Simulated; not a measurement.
# Scatterers in a linear Ga chain

Which defect blocks the current most, and in which spin?

Program: an electronic-structure code. Level of theory: DFT PBE, plane waves, PAW; relaxation of a chain's period, in the first sound run; inputs show where later runs differ. Results are calculated unless marked as measured.

Report form: the programs' logs are mostly left out.

## (1) Starting point

The cell holds 1 atom: 1 Ga. Cell: a = 7.500 Å, b = 7.500 Å, c = 2.269 Å, α = 90.0°, β = 90.0°, γ = 90.0°. Vacuum lies along a and b. The structure's axis is c.

## (2) The relaxed wire

Band widths follow the bond lengths, so the chain is relaxed first. The atoms and the third cell vector are free; the box across stays fixed as vacuum. Moments are seeded so that a magnetic state can form if it lies lower. A Fermi-Dirac smearing is set since the result may be a metal. The pressure printed is a third of the stress's trace over the whole box, vacuum included; only the stress along the axis is relaxed.

input.yaml

```yaml
crystal:
  lattice:
    - [7.5, 0.0, 0.0]
    - [0.0, 7.5, 0.0]
    - [0.0, 0.0, 2.2692]
  atoms:
    - { symbol: Ga, position: [0.5, 0.5, 0.0], spin: 0.5 }
magnetization:
  spin_polarized: true
kpoints:
  mp_grid: { grid: [1, 1, 36] }
scf:
  occupations: { method: fermi_dirac, width: 0.05 }
hamiltonian:
  xc: pbe
relax:
  cell: { fix: [a, b, alpha, beta, gamma] }
  max_steps: 60
```

Run with:

```console
$ dft run input.yaml --threads 4 --pin off --max-ram 8192MiB --backend cpu --events-out ev --progress --plain --runs-dir out
```

The job ended after 4.7 s (4 threads of Arm Neoverse V1, shared host; peak memory 0.39 GiB; 17 s of CPU time).

The steps of the relaxation:

```
step  energy less that of the first step (eV)  largest force component (eV/Å)  pressure (GPa)  volume (Å³)
   1                                   0.0000                          0.0000            0.32       127.64
   2                                  -0.0015                          0.0000            0.22       128.22
   3                                  -0.0019                          0.0000            0.14       128.73
  4*                                  -0.0020                          0.0000            0.14       128.73
```

Relaxation steps marked * repeat the geometry before them on a plane-wave basis chosen anew for their cell, so energy and pressure can jump there.

```
cell as run  before  after  change
      c (Å)   2.269  2.289  +0.9 %
```

The relaxed structure:

```xyz
1
Lattice="7.5000 0.0000 0.0000 0.0000 7.5000 0.0000 0.0000 0.0000 2.2885" Properties=species:S:1:pos:R:3
Ga    3.7500    3.7500    0.0000
```

This step gave:

```
energy at zero smearing    : -3781.6660 eV
cell length along the wire : 2.289 Å
```

The cell's length comes to 2.289 Å with no moment.

## (3) Bands of the perfect wire

This step: DFT PBE, plane waves, PAW; channels and complex bands of a perfect chain.

At the relaxed period the Bloch states of the perfect chain are found at each energy: those that move forward count the open channels, and those that decay describe how a disturbance dies away inside the wire itself. An energy step of 0.035 eV is under the 0.039 eV that the program asks for its thermal average at 300 K.

input.yaml

```yaml
crystal:
  lattice:
    - [7.5, 0.0, 0.0]
    - [0.0, 7.5, 0.0]
    - [0.0, 0.0, 2.2885040649]
  atoms:
    - { symbol: Ga, position: [0.5, 0.5, 0.0] }
kpoints:
  mp_grid: { grid: [1, 1, 35] }
scf:
  occupations: { method: fermi_dirac, width: 0.05 }
hamiltonian:
  xc: pbe
output:
  transmission:
    e_range: [-2, 2]
    de: 0.035
    kmesh: [1, 1]
    reduced_basis: true
    leads: [[0, 0]]
```

Elapsed: 7.3 s, on 4 threads; peak memory 0.41 GiB; 25 s of CPU time.

Numbers from this step:

| Item | Value |
| --- | --- |
| energy at zero smearing | -3781.6661 eV |
| channels at the energy nearest the Fermi level, one spin | 2 |
| conductance of the lead as this run defines it | 2.000 G₀ |
| band gap | 0 eV |

Open channels of the lead, one spin against energy, zero at the Fermi level:

energy (eV), open channels of the lead, one spin and a bar:
```
   -2.000       1.00 ##########
   -1.895       1.00 ##########
   -1.790       1.00 ##########
   -1.685       1.00 ##########
   -1.615       1.00 ##########
   -1.510       1.00 ##########
   -1.405       0.00 
   -1.300       0.00 
   -1.195       0.00 
   -1.090       0.00 
   -0.985       0.00 
   -0.915       0.00 
   -0.810       0.00 
   -0.705       0.00 
   -0.600       0.00 
   -0.495       2.00 ####################
   -0.390       2.00 ####################
   -0.285       2.00 ####################
   -0.215       2.00 ####################
   -0.110       2.00 ####################
   -0.005       2.00 ####################
    0.100       2.00 ####################
    0.205       3.00 ##############################
    0.310       3.00 ##############################
    0.415       3.00 ##############################
    0.485       3.00 ##############################
    0.590       3.00 ##############################
    0.695       3.00 ##############################
    0.800       3.00 ##############################
    0.905       3.00 ##############################
    1.010       3.00 ##############################
    1.115       3.00 ##############################
    1.185       3.00 ##############################
    1.290       3.00 ##############################
    1.395       3.00 ##############################
    1.500       3.00 ##############################
    1.605       3.00 ##############################
    1.710       3.00 ##############################
    1.815       3.00 ##############################
    1.885       3.00 ##############################
```

The slowest values at each energy, most degenerate partners merged, listed up to 1.5 1/Å. Im kz of the slowest decaying states against energy, zero at the Fermi level:

```
energy (eV)  decay 1 (Å⁻¹)  decay 2 (Å⁻¹)  decay 3 (Å⁻¹)  decay 4 (Å⁻¹)
     -2.000          0.584           1.15           1.30           1.43
     -1.790          0.543           1.13           1.28           1.41
     -1.615          0.505           1.11           1.26           1.40
     -1.405         0.0361          0.456           1.08           1.24
     -1.195         0.0605          0.401           1.05           1.22
     -0.985         0.0720          0.336           1.03           1.20
     -0.810         0.0766          0.269           1.00           1.18
     -0.600         0.0774          0.154          0.974           1.15
     -0.390         0.0733          0.944           1.13           1.29
     -0.215         0.0658          0.919           1.11           1.27
     -0.005         0.0497          0.888           1.08           1.25
      0.205          0.855           1.06           1.23           1.24
      0.415          0.822           1.03           1.21           1.21
      0.590          0.792           1.01           1.19           1.19
      0.800          0.756          0.978           1.17           1.17
      1.010          0.718          0.949           1.14           1.15
      1.185          0.684          0.924           1.12           1.13
      1.395          0.641          0.894           1.10           1.11
      1.605          0.596          0.862           1.07           1.08
      1.815          0.546          0.829           1.05           1.06
```

By hand: the program gives 2.7555 × 10^14 S/m² over the cell's cross-section of 56.25 Å² = 5.625 × 10^-19 m², so one cell conducts 1.550 × 10^-4 S. Divided by G0 = 2e²/h = 7.748 × 10^-5 S this is 2.00 G0, a resistance of 6.45 kΩ.

At the computed energy nearest the Fermi level there are 2 channels a spin, and the thermal average gives 2.00 G₀.

## (4) The open system, 14 atoms

This step: DFT PBE, plane waves, PAW; transmission of a junction in a chain.

System of this step: linear Ga chain, one atom moved sideways, not relaxed. The cell holds 14 atoms: 14 Ga. Its edges and angles: a = 7.500 Å, b = 7.500 Å, c = 32.039 Å, α = 90.0°, β = 90.0°, γ = 90.0°. Regions: held atoms, 8 atoms (8 Ga); free atoms, 6 atoms (6 Ga). Vacuum lies along a and b. The structure's axis is c.

The cell is now read as a scatterer between two semi-infinite leads, named by two sites one period apart. The scattering states in its self-consistent potential are matched to the leads' states at each energy. One point across is taken, as for a wire in vacuum.

input.yaml

```yaml
crystal:
  lattice:
    - [7.5, 0.0, 0.0]
    - [0.0, 7.5, 0.0]
    - [0.0, 0.0, 32.039056909]
  atoms:
    - { symbol: Ga, position: [0.5, 0.5, 0.0] }
    - { symbol: Ga, position: [0.5, 0.5, 0.071428571] }
    - { symbol: Ga, position: [0.5, 0.5, 0.142857143] }
    - { symbol: Ga, position: [0.5, 0.5, 0.214285714] }
    - { symbol: Ga, position: [0.5, 0.5, 0.285714286] }
    - { symbol: Ga, position: [0.5, 0.5, 0.357142857] }
    - { symbol: Ga, position: [0.5, 0.5, 0.428571429] }
    - { symbol: Ga, position: [0.66, 0.5, 0.5] }
    - { symbol: Ga, position: [0.5, 0.5, 0.571428571] }
    - { symbol: Ga, position: [0.5, 0.5, 0.642857143] }
    - { symbol: Ga, position: [0.5, 0.5, 0.714285714] }
    - { symbol: Ga, position: [0.5, 0.5, 0.785714286] }
    - { symbol: Ga, position: [0.5, 0.5, 0.857142857] }
    - { symbol: Ga, position: [0.5, 0.5, 0.928571429] }
kpoints:
  mp_grid: { grid: [1, 1, 4] }
scf:
  occupations: { method: fermi_dirac, width: 0.05 }
hamiltonian:
  xc: pbe
output:
  transmission:
    e_range: [-2, 2]
    de: 0.035
    kmesh: [1, 1]
    reduced_basis: true
    leads: [[13, 0]]
  dos: { projected: true, e_range: [-4, 3] }
  write_potential: true
  write_density: true
  volumetric_format: npy
  elf: true
```

Wall time 53 s (4 threads); peak memory 2.4 GiB.

This step gave:

- energy at zero smearing: -52943.6972 eV
- transmission at the energy nearest the Fermi level, one spin: 1.265
- step of the lead's Hamiltonian: 19.4 meV
- conductance of the junction: 1.254 G₀

The transmission, one spin by energy, zero at the Fermi level:

```
energy (eV)  transmission, one spin
     -2.000                   0.517
     -1.895                   0.497
     -1.790                   0.471
     -1.685                   0.434
     -1.615                   0.394
     -1.510                   0.269
     -1.405                       0
     -1.300                       0
     -1.195                       0
     -1.090                       0
     -0.985                       0
     -0.915                       0
     -0.810                       0
     -0.705                       0
     -0.600                       0
     -0.495                       0
     -0.390                   0.215
     -0.285                   0.578
     -0.215                   0.885
     -0.110                    1.17
     -0.005                    1.27
      0.100                    1.24
      0.205                    1.19
      0.310                    1.45
      0.415                    1.64
      0.485                    1.73
      0.590                    1.86
      0.695                    1.97
      0.800                    2.06
      0.905                    2.14
      1.010                    2.22
      1.115                    2.28
      1.185                    2.32
      1.290                    2.38
      1.395                    2.43
      1.500                    2.46
      1.605                    2.49
      1.710                    2.51
      1.815                    2.50
      1.885                    2.49
```

Open channels of the lead, one spin against energy, zero at the Fermi level:

```
energy (eV)  open channels of the lead, one spin
      -2.00                                    1
      -1.90                                    1
      -1.79                                    1
      -1.69                                    1
      -1.58                                    1
      -1.48                                    1
      -1.37                                    0
      -1.23                                    0
      -1.12                                    0
      -1.02                                    0
      -0.92                                    0
      -0.81                                    0
      -0.70                                    0
      -0.60                                    0
      -0.49                                    0
      -0.39                                    2
      -0.28                                    2
      -0.18                                    2
      -0.07                                    2
      -0.01                                    2
       0.07                                    2
       0.17                                    2
       0.28                                    3
       0.38                                    3
       0.48                                    3
       0.59                                    3
       0.69                                    3
       0.80                                    3
       0.91                                    3
       1.01                                    3
       1.11                                    3
       1.22                                    3
       1.36                                    3
       1.47                                    3
       1.57                                    3
       1.68                                    3
       1.78                                    3
       1.89                                    3
       1.99                                    3
```

Projected DOS an atom over height of the atomic layer and energy from the Fermi level. Layers: Ga Ga Ga Ga Ga Ga Ga Ga Ga Ga Ga Ga Ga Ga (hydrogen named only where alone); broadened by a Gaussian of 0.15 eV, since few k-points sample the long cell.

Ten even steps from '0' (0.05 states/eV) to '9' (1.93 states/eV), each cell a mean:
```
32324234324232
24333234323334
35344245424435
54353344433534
53452453542543
35534763674355
66668963698666
88998643468998
33332246422333
00000023200000
00000000000000
00001122211000
00000011100000
00000000000000
11100000000011
11100001000011
00000000000000
00000000000000
00111001001110
00000000000000
00000000000000
11011111111101
```
Columns: height of the atomic layer (Å) from 0 to 29.8; rows upwards: energy from the Fermi level (eV) from -3.98 to 1.47.

Electrostatic potential energy in the ca plane at fractional y = 0.500, with atoms of Ga within 0.2 Å of it. With pseudopotentials it is smooth inside the atoms' cores, unlike the true potential.

Ten even steps from '0' (-25 eV) to '9' (2 eV), each cell a mean:
```
99999999999999999999999999999999999999999999
99999999999999999999999999999999999999999999
99999999999999999999999999999999999999999999
77899999999999999999999999999999999999999999
23689999999999999999999999999999999999999999
00278999999999999999999999999999999999999999
00168877889877899877889887889887789987789987
00267423577533578632478742468742368753357863
12574000165100156200046300036400026510015620
67873000043000034000025100015200004300003400
99984000154000045100035200015300015400004510
99986201476300367410267510157620147630036741
99998756788766788765788865688875678876678876
99999988999988999988999988899988899998899998
99999999999999999999999999999999999999999999
99999999999999999999999999999999999999999999
99999999999999999999999999999999999999999999
99999999999999999999999999999999999999999999
99999999999999999999999999999999999999999999
99999999999999999999999999999999999999999999
```
Columns run along c (16.0 Å, from fractional 0.50 to 1.00 of the cell; values clipped at the 3rd and 97th percentile), rows up along a (7.5 Å). Atoms in or near the plane, at fractional coordinates: Ga at (0.57, 0.50), Ga at (0.64, 0.50), Ga at (0.71, 0.50), Ga at (0.79, 0.50), Ga at (0.86, 0.50), Ga at (0.93, 0.50).

Valence density in the ca plane at fractional y = 0.500, with atoms of Ga within 0.2 Å of it. It is the smooth field of the valence electrons, not physical close to the nuclei.

Ten steps, logarithmic in the rise over the least value, from '0' (0 e/Å³) to '9' (39 e/Å³), each cell a mean:
```
00000000000000000000000000000000000000000000
00000000000000000000000000000000000000000000
00000000000000000000000000000000000000000000
10000000000000000000000000000000000000000000
22100000000000000000000000000000000000000000
75210000000000000000000000000000000000000000
97310000000000000000000000000000000000000000
75211121101122110112110112110112110111211011
22111365211355311256311246421136521135531125
00012698412499521389621379731269842249952138
00001587311478421378521268621258731147842137
00001233111133211133211123211123311123321113
00000011000011000011000011100001100001100001
00000000000000000000000000000000000000000000
00000000000000000000000000000000000000000000
00000000000000000000000000000000000000000000
00000000000000000000000000000000000000000000
00000000000000000000000000000000000000000000
00000000000000000000000000000000000000000000
00000000000000000000000000000000000000000000
```
Columns run along c (16.0 Å, from fractional 0.50 to 1.00 of the cell), rows up along a (7.5 Å). Atoms in or near the plane, at fractional coordinates: Ga at (0.57, 0.50), Ga at (0.64, 0.50), Ga at (0.71, 0.50), Ga at (0.79, 0.50), Ga at (0.86, 0.50), Ga at (0.93, 0.50).

ELF in the ca plane at fractional y = 0.500, with atoms of Ga within 0.2 Å of it. It is the smooth field of the valence electrons, not physical close to the nuclei.

Ten even steps from '0' (0.00) to '9' (0.79), each cell a mean:
```
87641000000000000000000000000000000000000000
99874100000000000000000000000000000000000000
99985200000111001111111111111111111111111111
67886210011222112222222222222222222222222222
44576311123443333344444443333333333333334444
12466432235555445555556655555554455554455655
31356533356644566644567654467654456654456764
11366433367433467433357533357643347643346743
23475311366311356411257421246521136631135631
23675121256211256302146402036512026521125630
23675201365200256310146410146510036520025630
13685423466422367432357532347532246632236742
12687544466433467643467643457643357753347753
11578765444444566655566655556654456655556665
01356654323333445554444544444444444444444544
00123322111122233333333333333322222333333333
00000100000011112221111111111111111111111111
00000000000000000000000000000000000000000000
00000000000000000000000000000000000000000000
22100000000000000000000000000000000000000000
```
Columns run along c (16.0 Å, from fractional 0.50 to 1.00 of the cell), rows up along a (7.5 Å). Atoms in or near the plane, at fractional coordinates: Ga at (0.57, 0.50), Ga at (0.64, 0.50), Ga at (0.71, 0.50), Ga at (0.79, 0.50), Ga at (0.86, 0.50), Ga at (0.93, 0.50).

By hand: the program gives 1.7277 × 10^14 S/m² over the cell's cross-section of 56.25 Å² = 5.625 × 10^-19 m², so one cell conducts 9.718 × 10^-5 S. Divided by G0 = 2e²/h = 7.748 × 10^-5 S this is 1.25 G0, a resistance of 10.3 kΩ.

The conductance is 1.25 G₀, with 2 channels a spin open in the lead. The lead's Hamiltonian steps by 19.4 meV, which the program lets pass, though it counts in the error estimate.

(Part 1 of 3 ends here.)

[Logs are printed without paths, hosts, clocks, repeated set-up lines and the standing remarks that a program may print on its own settings, such as how far it seeks lower states.]

[Hosts, paths, dates, database ids (printed as entryN), source tags and the programs' standing remarks are cut or masked in the printed files.]
